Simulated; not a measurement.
Entries from a set of simulations; values are calculated unless marked as measured.

## Localised basis functions on generalised stacking fault on (110) of a KCl-RbCl solid solution (80 atoms)

The cell holds 80 atoms: 13 Rb, 40 Cl and 27 K. Cell: a = 7.339 Å, b = 10.379 Å, c = 26.094 Å, α = 90.0°, β = 86.6°, γ = 90.0°. It derives from KCl and RbCl. CsCl-type KCl (a = 3.6697 A), cell with z along [110], 2 x 2 x 5 periods; the third cell vector is tilted by 0.417 of [001] and lengthened by 0.1 A, so the cell holds one fault; displaced by a Gaussian of 0.01 A; 13 of 40 K sites given to Rb at random (lattice constant by Vegard's rule between KCl and RbCl). The structure's axis is c.

```yaml
method: Kohn-Sham DFT, PBE, PAW (set soft_2), plane waves (and 3 further levels or steps)
program: unnamed code
settings_of_one_run: cutoff 420 eV, 2×1×1 k-mesh, Fermi-Dirac occupations, smearing width 0.05 eV
cost: 7 runs, 7.8 min in all on 8 threads of Arm Neoverse V2, shared host (the runs of this entry)
notes: At 80 atoms the fastest of the runs at a preset level, support functions low, takes roughly 1.5 times the time of plane waves (whose run also made extra analyses, so the like-for-like ratio is larger), in 15 SCF cycles against 7. The geometry was built by rule, was displaced at random and isn’t relaxed at this level: its force components are 0.25 eV/Å r.m.s. The host structure and its lattice constant were typed by rule, without a check against the phase diagram.
free_energy_per_atom: -1591.5032 eV/atom
density: 3 g/cm³
pressure: 5.439 GPa
r_m_s_force_component: 0.2549 eV/Å
spacing_of_highest_filled_and_lowest_empty_level: 5.513 eV
wall_time_of_the_5_dft_runs: 7.7 min
```

Against plane waves at 420 eV, the forces differ by 0.28 meV/Å (0.11 %) with support functions medium, and by 0.023 meV/Å in the closest run (support functions high). Accuracy = "medium" had no effect here: forces stay within 0.002 meV/Å and the energy within 0.002 meV/atom.

[Logs are printed without paths, hosts, clocks, repeated set-up lines and the standing remarks that a program may print on its own settings, such as how far it seeks lower states.]

[Hosts, paths, dates, database ids (printed as entryN), source tags and the programs' standing remarks are cut or masked in the printed files.]
